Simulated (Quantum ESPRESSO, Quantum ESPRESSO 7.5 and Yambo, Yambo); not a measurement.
## Quasiparticle gap of MgSe (honeycomb monolayer) in Yambo

Aim: the G0W0 gap of MgSe (honeycomb monolayer) on PBE with spin-orbit coupling, step by step.

Method: PBE and many-body steps on it, plane waves, in Quantum ESPRESSO 7.5 and Yambo 5.3.0.

**1. The starting structure**

The cell holds 2 atoms: 1 Mg and 1 Se. Cell: a = 4.314 Å, b = 4.314 Å, c = 14.000 Å, α = 90.0°, β = 90.0°, γ = 120.0°. Vacuum lies along c.

Structure file:

```cif
data_structure
_symmetry_space_group_name_H-M 'P 1'
_symmetry_Int_Tables_number 1
_cell_length_a 4.3140
_cell_length_b 4.3140
_cell_length_c 14.0000
_cell_angle_alpha 90.000
_cell_angle_beta 90.000
_cell_angle_gamma 120.000
_cell_volume 225.64
loop_
_atom_site_label
_atom_site_type_symbol
_atom_site_fract_x
_atom_site_fract_y
_atom_site_fract_z
_atom_site_occupancy
Mg1 Mg 0.33333 0.66667 0.50000 1
Se2 Se 0.66667 0.33333 0.50000 1
```

The structure was relaxed with PBE. The runs that relaxed it are not among those shown.

**2. Ground state**

This step: Quantum ESPRESSO 7.5; DFT, PBE with spin-orbit coupling, plane waves, norm-conserving pseudopotentials.

The ground-state density comes first.

pw.in

```
&control
  calculation = 'scf'
  prefix = 'x'
  outdir = 'o'
  pseudo_dir = 'pseudo'
/
&system
  ibrav = 0
  nat = 2
  ntyp = 2
  ecutwfc = 78.0
  nbnd = 36
  force_symmorphic = .true.
  noncolin = .true.
  lspinorb = .true.
/
&electrons
  conv_thr = 1e-10
  electron_maxstep = 80
  mixing_beta = 0.5
/
ATOMIC_SPECIES
  Mg 24.305 Mg.upf
  Se 78.971 Se.upf
CELL_PARAMETERS angstrom
  4.3139722619 0.0000000000 0.0000000000
  -2.1569861310 3.7360095700 0.0000000000
  0.0000000000 0.0000000000 14.0000000000
ATOMIC_POSITIONS crystal
  Mg 0.3333333333 0.6666666667 0.5000000000
  Se 0.6666666667 0.3333333333 0.5000000000
K_POINTS automatic
  9 9 1 0 0 0
```

Run with:

```bash
$ OMP_NUM_THREADS=1 mpirun -n 4 pw.x -nk 4 -in pw.in > pw.out
```

The log of the run:

```text
Program PWSCF v.7.5 starts

     This program is part of the open-source Quantum ESPRESSO suite
     for quantum simulation of materials; please cite
         "P. Giannozzi et al., J. Phys.:Condens. Matter 21 395502 (2009);
         "P. Giannozzi et al., J. Phys.:Condens. Matter 29 465901 (2017);
         "P. Giannozzi et al., J. Chem. Phys. 152 154105 (2020);
     in publications or presentations arising from this work. More details at
     Message from routine setup:
     using ibrav=0 with symmetry is DISCOURAGED, use correct ibrav instead

     G-vector sticks info

     bravais-lattice index     =            0
     lattice parameter (alat)  =       8.1522  a.u.
     unit-cell volume          =    1522.6846 (a.u.)^3
     number of atoms/cell      =            2
     number of atomic types    =            2
     number of electrons       =        26.00
     number of Kohn-Sham states=           36
     kinetic-energy cutoff     =      78.0000  Ry
     charge density cutoff     =     312.0000  Ry
     scf convergence threshold =      1.0E-10
     mixing beta               =       0.5000
     number of iterations used =            8  plain     mixing
     Exchange-correlation= PBE
                           (   1   4   3   4   0   0   0)
     Non magnetic calculation with spin-orbit

     celldm(1)=   8.152226  celldm(2)=   0.000000  celldm(3)=   0.000000
     celldm(4)=   0.000000  celldm(5)=   0.000000  celldm(6)=   0.000000

     crystal axes: (cart. coord. in units of alat)
               a(1) = (   1.000000   0.000000   0.000000 )
               a(2) = (  -0.500000   0.866025   0.000000 )
               a(3) = (   0.000000   0.000000   3.245269 )

     reciprocal axes: (cart. coord. in units 2 pi/alat)
               b(1) = (  1.000000  0.577350 -0.000000 )
               b(2) = (  0.000000  1.154701  0.000000 )
               b(3) = (  0.000000 -0.000000  0.308141 )
     Pseudo is Norm-conserving, Zval = 10.0
     Generated using ONCVPSP code by D. R. Hamann
     Using radial grid of 1510 points,  6 beta functions with:
     Pseudo is Norm-conserving + core correction, Zval = 16.0
     Generated using ONCVPSP code by D. R. Hamann
     Using radial grid of 1214 points, 10 beta functions with:
     Mg               10.00    24.30500     Mg( 1.00)
     Se               16.00    78.97100     Se( 1.00)

     12 Sym. Ops. (no inversion) found

   Cartesian axes

     site n.     atom                  positions (alat units)
         1        Mg     tau(   1) = (  -0.0000000   0.5773503   1.6226344  )
         2        Se     tau(   2) = (   0.5000000   0.2886751   1.6226344  )

     number of k points=    12
                       cart. coord. in units 2pi/alat
        k(    1) = (   0.0000000   0.0000000   0.0000000), wk =   0.0123457
        k(    2) = (   0.0000000   0.1283001   0.0000000), wk =   0.0740741
        k(    3) = (   0.0000000   0.2566001   0.0000000), wk =   0.0740741
        k(    4) = (   0.0000000   0.3849002   0.0000000), wk =   0.0740741
        k(    5) = (   0.0000000   0.5132002   0.0000000), wk =   0.0740741
        k(    6) = (   0.1111111   0.1924501   0.0000000), wk =   0.0740741
        k(    7) = (   0.1111111   0.3207501   0.0000000), wk =   0.1481481
        k(    8) = (   0.1111111   0.4490502   0.0000000), wk =   0.1481481
        k(    9) = (   0.1111111   0.5773503   0.0000000), wk =   0.0740741
        k(   10) = (   0.2222222   0.3849002   0.0000000), wk =   0.0740741
        k(   11) = (   0.2222222   0.5132002   0.0000000), wk =   0.1481481
        k(   12) = (   0.3333333   0.5773503   0.0000000), wk =   0.0246914

     Dense  grid:   141641 G-vectors     FFT dimensions: (  45,  45, 150)

     Initial potential from superposition of free atoms

     starting charge      25.9991, renormalised to      26.0000
     Starting wfcs are   28 randomized atomic wfcs +    8 random wfcs

     per-process dynamical memory:   208.3 Mb

     Self-consistent Calculation

     iteration #  1     ecut=    78.00 Ry     beta= 0.50

     Threshold (ethr) on eigenvalues was too large:
     Diagonalizing with lowered threshold

     total energy              =    -361.32133800 Ry
     estimated scf accuracy    <       0.14701376 Ry

     iteration #  2     ecut=    78.00 Ry     beta= 0.50

     total energy              =    -361.34971175 Ry
     estimated scf accuracy    <       0.00767771 Ry

     iteration #  3     ecut=    78.00 Ry     beta= 0.50

     total energy              =    -361.35047439 Ry
     estimated scf accuracy    <       0.00168365 Ry

     iteration #  4     ecut=    78.00 Ry     beta= 0.50

     total energy              =    -361.35058988 Ry
     estimated scf accuracy    <       0.00006843 Ry

     iteration #  5     ecut=    78.00 Ry     beta= 0.50

     total energy              =    -361.35061081 Ry
     estimated scf accuracy    <       0.00001716 Ry

     iteration #  6     ecut=    78.00 Ry     beta= 0.50

     total energy              =    -361.35061371 Ry
     estimated scf accuracy    <       0.00000022 Ry

     iteration #  7     ecut=    78.00 Ry     beta= 0.50

     total energy              =    -361.35061383 Ry
     estimated scf accuracy    <       0.00000004 Ry

     iteration #  8     ecut=    78.00 Ry     beta= 0.50

     total energy              =    -361.35061384 Ry
     estimated scf accuracy    <          2.0E-10 Ry

     iteration #  9     ecut=    78.00 Ry     beta= 0.50

     End of self-consistent calculation

          k = 0.0000 0.0000 0.0000 ( 17739 PWs)   bands (ev):

   -78.1460 -78.1460 -49.3618 -49.3618 -49.2698 -49.2698 -48.4870 -48.4870
   -48.4042 -48.4042 -48.3705 -48.3705 -45.1174 -45.1174 -44.8446 -44.8446
   -44.7774 -44.7774 -14.4513 -14.4513  -4.1934  -4.1934  -3.8521  -3.8521
    -3.6812  -3.6812  -0.5876  -0.5876   1.9617   1.9617   2.1151   2.1151
     3.3067   3.3067   3.5652   3.5652

          k = 0.0000 0.1283 0.0000 ( 17728 PWs)   bands (ev):

   -78.1460 -78.1460 -49.3618 -49.3618 -49.2699 -49.2699 -48.4869 -48.4869
   -48.4042 -48.4042 -48.3705 -48.3705 -45.1175 -45.1175 -44.8447 -44.8447
   -44.7775 -44.7775 -14.4129 -14.4129  -4.3145  -4.3145  -4.0198  -4.0198
    -3.8139  -3.8139  -0.1400  -0.1400   2.1319   2.1319   2.1539   2.1539
     3.2634   3.2634   3.4855   3.4856

          k = 0.0000 0.2566 0.0000 ( 17746 PWs)   bands (ev):

   -78.1459 -78.1459 -49.3617 -49.3617 -49.2699 -49.2699 -48.4868 -48.4868
   -48.4042 -48.4042 -48.3706 -48.3706 -45.1176 -45.1176 -44.8448 -44.8448
   -44.7777 -44.7777 -14.3124 -14.3124  -5.0377  -5.0377  -4.0583  -4.0583
    -3.8103  -3.8103   0.6049   0.6049   2.1287   2.1287   2.4132   2.4132
     3.1473   3.1474   3.8618   3.8618

          k = 0.0000 0.3849 0.0000 ( 17716 PWs)   bands (ev):

     [... further k-points ...]

     highest occupied, lowest unoccupied level (ev):    -3.2777   -0.5876

!    total energy              =    -361.35061384 Ry
     estimated scf accuracy    <          1.1E-11 Ry

     The total energy is the sum of the following terms:
     one-electron contribution =    -739.26502856 Ry
     hartree contribution      =     361.32810610 Ry
     xc contribution           =     -64.28183695 Ry
     ewald contribution        =      80.86814557 Ry

     convergence has been achieved in   9 iterations

     XML data file, charge density, pseudopotentials, collected wavefunctions

=------------------------------------------------------------------------------=
   JOB DONE.
=------------------------------------------------------------------------------=
```

Run time: 55 s. Hardware: 4 MPI ranks of Arm Neoverse V2, shared host; peak memory 1.5 GiB; 3.6 min of CPU time.

Numbers from this step:

```yaml
total_energy: -4916.4256 eV
gap: 2.690 eV
k_of_the_valence_top: 0.3333, 0.3333, 0
k_of_the_conduction_bottom: 0, 0, 0
least_direct_gap: 3.094 eV
```

The gap is indirect, with the least direct gap 0.40 eV higher.

**3. Bands along the symmetry lines**

The cheap functional maps the bands first; the places of the edges decide which points the dearer methods must see.

pw.in

```
&control
  calculation = 'bands'
  prefix = 'x'
  outdir = 'o'
  pseudo_dir = 'pseudo'
/
&system
  ibrav = 0
  nat = 2
  ntyp = 2
  ecutwfc = 78.0
  nbnd = 38
  force_symmorphic = .true.
  noncolin = .true.
  lspinorb = .true.
/
&electrons
  conv_thr = 1e-9
  electron_maxstep = 80
  diago_full_acc = .true.
  diago_thr_init = 5e-6
/
ATOMIC_SPECIES
  Mg 24.305 Mg.upf
  Se 78.971 Se.upf
CELL_PARAMETERS angstrom
  4.3139722619 0.0000000000 0.0000000000
  -2.1569861310 3.7360095700 0.0000000000
  0.0000000000 0.0000000000 14.0000000000
ATOMIC_POSITIONS crystal
  Mg 0.3333333333 0.6666666667 0.5000000000
  Se 0.6666666667 0.3333333333 0.5000000000
K_POINTS crystal
  25
  0.00000000 0.00000000 0.00000000 1
  0.06250000 0.00000000 0.00000000 1
  0.12500000 0.00000000 0.00000000 1
  0.18750000 0.00000000 0.00000000 1
  0.25000000 0.00000000 0.00000000 1
  0.31250000 0.00000000 0.00000000 1
  0.37500000 0.00000000 0.00000000 1
  0.43750000 0.00000000 0.00000000 1
  0.50000000 0.00000000 0.00000000 1
  0.47916667 0.04166667 0.00000000 1
  0.45833333 0.08333333 0.00000000 1
  0.43750000 0.12500000 0.00000000 1
  0.41666666 0.16666666 0.00000000 1
  0.39583333 0.20833333 0.00000000 1
  0.37500000 0.25000000 0.00000000 1
  0.35416666 0.29166666 0.00000000 1
  0.33333333 0.33333333 0.00000000 1
  0.29166666 0.29166666 0.00000000 1
  0.25000000 0.25000000 0.00000000 1
  0.20833333 0.20833333 0.00000000 1
  0.16666666 0.16666666 0.00000000 1
  0.12500000 0.12500000 0.00000000 1
  0.08333333 0.08333333 0.00000000 1
  0.04166667 0.04166667 0.00000000 1
  0.00000000 0.00000000 0.00000000 1
```

The log of the run:

```text
[banner, memory and clock lines left out]
Program PWSCF v.7.5 starts

     Atomic positions and unit cell read from directory:
     o/x.save/

     Message from routine setup:
     using ibrav=0 with symmetry is DISCOURAGED, use correct ibrav instead

     G-vector sticks info

     bravais-lattice index     =            0
     lattice parameter (alat)  =       8.1522  a.u.
     unit-cell volume          =    1522.6846 (a.u.)^3
     number of atoms/cell      =            2
     number of atomic types    =            2
     number of electrons       =        26.00
     number of Kohn-Sham states=           38
     kinetic-energy cutoff     =      78.0000  Ry
     charge density cutoff     =     312.0000  Ry
     Exchange-correlation= PBE
                           (   1   4   3   4   0   0   0)
     Non magnetic calculation with spin-orbit

     celldm(1)=   8.152226  celldm(2)=   0.000000  celldm(3)=   0.000000
     celldm(4)=   0.000000  celldm(5)=   0.000000  celldm(6)=   0.000000

     crystal axes: (cart. coord. in units of alat)
               a(1) = (   1.000000   0.000000   0.000000 )
               a(2) = (  -0.500000   0.866025   0.000000 )
               a(3) = (   0.000000   0.000000   3.245269 )

     reciprocal axes: (cart. coord. in units 2 pi/alat)
               b(1) = (  1.000000  0.577350 -0.000000 )
               b(2) = (  0.000000  1.154701  0.000000 )
               b(3) = (  0.000000 -0.000000  0.308141 )
     Pseudo is Norm-conserving, Zval = 10.0
     Generated using ONCVPSP code by D. R. Hamann
     Using radial grid of 1510 points,  6 beta functions with:
     Pseudo is Norm-conserving + core correction, Zval = 16.0
     Generated using ONCVPSP code by D. R. Hamann
     Using radial grid of 1214 points, 10 beta functions with:
     Mg               10.00    24.30500     Mg( 1.00)
     Se               16.00    78.97100     Se( 1.00)

     12 Sym. Ops. (no inversion) found

   Cartesian axes

     site n.     atom                  positions (alat units)
         1        Mg     tau(   1) = (  -0.0000000   0.5773503   1.6226344  )
         2        Se     tau(   2) = (   0.5000000   0.2886751   1.6226344  )

     number of k points=    25
                       cart. coord. in units 2pi/alat
        k(    1) = (   0.0000000   0.0000000   0.0000000), wk =   0.0400000
        k(    2) = (   0.0625000   0.0360844   0.0000000), wk =   0.0400000
        k(    3) = (   0.1250000   0.0721688   0.0000000), wk =   0.0400000
[...]
[... 13 further rows ...]
        k(   24) = (   0.0416667   0.0721688   0.0000000), wk =   0.0400000
        k(   25) = (   0.0000000   0.0000000   0.0000000), wk =   0.0400000

     Dense  grid:   141641 G-vectors     FFT dimensions: (  45,  45, 150)

     The potential is recalculated from file :
     o/x.save/charge-density

     Starting wfcs are   28 randomized atomic wfcs +   10 random wfcs

     Band Structure Calculation

     End of band structure calculation

          k = 0.0000 0.0000 0.0000 ( 17739 PWs)   bands (ev):

   -78.1460 -78.1460 -49.3618 -49.3618 -49.2698 -49.2698 -48.4870 -48.4870
   -48.4042 -48.4042 -48.3705 -48.3705 -45.1174 -45.1174 -44.8446 -44.8446
   -44.7774 -44.7774 -14.4512 -14.4512  -4.1934  -4.1934  -3.8521  -3.8521
[...]
3.3067   3.3067   3.5652   3.5653   3.5697   3.5698

          k = 0.0625 0.0361 0.0000 ( 17741 PWs)   bands (ev):

[...]
3.3514   3.3515   3.4644   3.4644   3.6615   3.6615

          k = 0.1250 0.0722 0.0000 ( 17728 PWs)   bands (ev):

[...]
3.2121   3.2121   3.5292   3.5292   3.9376   3.9377

[...]
k = 0.0417 0.0722 0.0000 ( 17741 PWs)   bands (ev):

[...]
3.3688   3.3690   3.4244   3.4299   3.6938   3.7001

          k = 0.0000 0.0000 0.0000 ( 17739 PWs)   bands (ev):

[...]
-44.7774 -44.7774 -14.4512 -14.4512  -4.1934  -4.1934  -3.8521  -3.8521
    -3.6812  -3.6812  -0.5876  -0.5876   1.9617   1.9617   2.1151   2.1151
     3.3067   3.3067   3.5652   3.5652   3.5697   3.5697

     XML data file, pseudopotentials, collected wavefunctions
```

It took 47 s on 4 MPI ranks; peak memory 0.93 GiB.

Numbers from this step:

```
gap                        : 2.690 eV
k of the valence top       : 0.3333, 0.3333, 0
k of the conduction bottom : 0, 0, 0
least direct gap           : 3.094 eV
```

The gap is 2.690 eV, as in the run before at this level.

Electronic bands along the path, in eV, zero at the top of the highest filled band:

| point | band 23 | band 24 | band 25 | band 26 | band 27 | band 28 | band 29 | band 30 |
| --- | --- | --- | --- | --- | --- | --- | --- | --- |
| Γ | -0.57 | -0.57 | -0.40 | -0.40 | 2.69 | 2.69 | 5.24 | 5.24 |
| halfway | -0.81 | -0.81 | -0.48 | -0.48 | 4.02 | 4.02 | 5.35 | 5.35 |
| M | -1.03 | -1.03 | -0.10 | -0.10 | 4.15 | 4.15 | 4.67 | 4.67 |
| halfway | -1.52 | -1.45 | -0.06 | -0.06 | 4.79 | 4.80 | 5.04 | 5.08 |
| K | -2.07 | -1.89 | 0.00 | 0.00 | 4.95 | 4.95 | 6.23 | 6.36 |
| halfway | -1.06 | -1.01 | -0.41 | -0.41 | 4.49 | 4.52 | 5.29 | 5.29 |
| Γ | -0.57 | -0.57 | -0.40 | -0.40 | 2.69 | 2.69 | 5.24 | 5.24 |

**4. Empty states on the mesh, 6×6×1 mesh, 130 bands**

The sums over transitions need many empty states on a uniform mesh; this step solves for them.

pw.in

```
&control
  calculation = 'nscf'
  prefix = 'x'
  outdir = 'o'
  pseudo_dir = 'pseudo'
/
&system
  ibrav = 0
  nat = 2
  ntyp = 2
  ecutwfc = 78.0
  nbnd = 130
  force_symmorphic = .true.
  noncolin = .true.
  lspinorb = .true.
/
&electrons
  conv_thr = 1e-9
  electron_maxstep = 80
  diago_full_acc = .true.
  diago_thr_init = 5e-6
/
ATOMIC_SPECIES
  Mg 24.305 Mg.upf
  Se 78.971 Se.upf
CELL_PARAMETERS angstrom
  4.3139722619 0.0000000000 0.0000000000
  -2.1569861310 3.7360095700 0.0000000000
  0.0000000000 0.0000000000 14.0000000000
ATOMIC_POSITIONS crystal
  Mg 0.3333333333 0.6666666667 0.5000000000
  Se 0.6666666667 0.3333333333 0.5000000000
K_POINTS automatic
  6 6 1 0 0 0
```

The log of the run:

```text
[banner, memory and clock lines left out]
Program PWSCF v.7.5 starts

     Atomic positions and unit cell read from directory:
     o/x.save/

     Message from routine setup:
     using ibrav=0 with symmetry is DISCOURAGED, use correct ibrav instead

     G-vector sticks info

     bravais-lattice index     =            0
     lattice parameter (alat)  =       8.1522  a.u.
     unit-cell volume          =    1522.6846 (a.u.)^3
     number of atoms/cell      =            2
     number of atomic types    =            2
     number of electrons       =        26.00
     number of Kohn-Sham states=          130
     kinetic-energy cutoff     =      78.0000  Ry
     charge density cutoff     =     312.0000  Ry
     Exchange-correlation= PBE
                           (   1   4   3   4   0   0   0)
     Non magnetic calculation with spin-orbit

     celldm(1)=   8.152226  celldm(2)=   0.000000  celldm(3)=   0.000000
     celldm(4)=   0.000000  celldm(5)=   0.000000  celldm(6)=   0.000000

     crystal axes: (cart. coord. in units of alat)
               a(1) = (   1.000000   0.000000   0.000000 )
               a(2) = (  -0.500000   0.866025   0.000000 )
               a(3) = (   0.000000   0.000000   3.245269 )

     reciprocal axes: (cart. coord. in units 2 pi/alat)
               b(1) = (  1.000000  0.577350 -0.000000 )
               b(2) = (  0.000000  1.154701  0.000000 )
               b(3) = (  0.000000 -0.000000  0.308141 )
     Pseudo is Norm-conserving, Zval = 10.0
     Generated using ONCVPSP code by D. R. Hamann
     Using radial grid of 1510 points,  6 beta functions with:
     Pseudo is Norm-conserving + core correction, Zval = 16.0
     Generated using ONCVPSP code by D. R. Hamann
     Using radial grid of 1214 points, 10 beta functions with:
     Mg               10.00    24.30500     Mg( 1.00)
     Se               16.00    78.97100     Se( 1.00)

     12 Sym. Ops. (no inversion) found

   Cartesian axes

     site n.     atom                  positions (alat units)
         1        Mg     tau(   1) = (  -0.0000000   0.5773503   1.6226344  )
         2        Se     tau(   2) = (   0.5000000   0.2886751   1.6226344  )

     number of k points=     7
                       cart. coord. in units 2pi/alat
        k(    1) = (   0.0000000   0.0000000   0.0000000), wk =   0.0277778
        k(    2) = (   0.0000000   0.1924501   0.0000000), wk =   0.1666667
        k(    3) = (   0.0000000   0.3849002   0.0000000), wk =   0.1666667
        k(    4) = (   0.0000000  -0.5773503   0.0000000), wk =   0.0833333
        k(    5) = (   0.1666667   0.2886751   0.0000000), wk =   0.1666667
        k(    6) = (   0.1666667   0.4811252   0.0000000), wk =   0.3333333
        k(    7) = (   0.3333333   0.5773503   0.0000000), wk =   0.0555556

     Dense  grid:   141641 G-vectors     FFT dimensions: (  45,  45, 150)

     The potential is recalculated from file :
     o/x.save/charge-density

     Starting wfcs are   28 randomized atomic wfcs +  102 random wfcs

     Band Structure Calculation

     End of band structure calculation

          k = 0.0000 0.0000 0.0000 ( 17739 PWs)   bands (ev):

   -78.1460 -78.1460 -49.3618 -49.3618 -49.2698 -49.2698 -48.4870 -48.4870
   -48.4042 -48.4042 -48.3705 -48.3705 -45.1174 -45.1174 -44.8446 -44.8446
   -44.7774 -44.7774 -14.4512 -14.4512  -4.1934  -4.1934  -3.8521  -3.8521
[...]
[... 5 further rows ...]
[...]
20.8262  20.8372

          k = 0.0000 0.1925 0.0000 ( 17740 PWs)   bands (ev):

[...]
[... 5 further rows ...]
[...]
20.4751  20.4755

          k = 0.0000 0.3849 0.0000 ( 17716 PWs)   bands (ev):

[...]
11.9687  11.9687  12.4208  12.4208  12.4303  12.4303  13.1941  13.1941
     [... 5 further rows ...]
    19.6943  19.6943  20.5211  20.5212  20.6409  20.6409  20.8125  20.8125
    21.3531  21.3534

          k = 0.0000-0.5774 0.0000 ( 17692 PWs)   bands (ev):

     [... further k-points ...]

     highest occupied, lowest unoccupied level (ev):    -3.2777   -0.5876

     XML data file, pseudopotentials, collected wavefunctions
```

It took 83 s on 4 MPI ranks; peak memory 1.9 GiB.

Numbers from this step:

```
gap                                                           : 2.690 eV
k of the valence top                                          : 0.3333, 0.3333, 0
k of the conduction bottom                                    : 0, 0, 0
least direct gap                                              : 3.094 eV
k points computed                                             : 7
lowest point of the top converged band, above the valence top : 23.55 eV
```

On this mesh the gap is 2.690 eV.

[end of part 1 of 2]

[Paths, hosts, dates, memory and timing lines, banners, echoed tables and standing remarks are left out of the program output.]

[Logs are printed without paths, hosts, clocks, repeated set-up lines and the standing remarks that a program may print on its own settings, such as how far it seeks lower states.]

[Runs of the session that timed out or met a known fault of the program may be left out.]

[Hosts, paths, dates, database ids (printed as entryN), source tags and the programs' standing remarks are cut or masked in the printed files.]
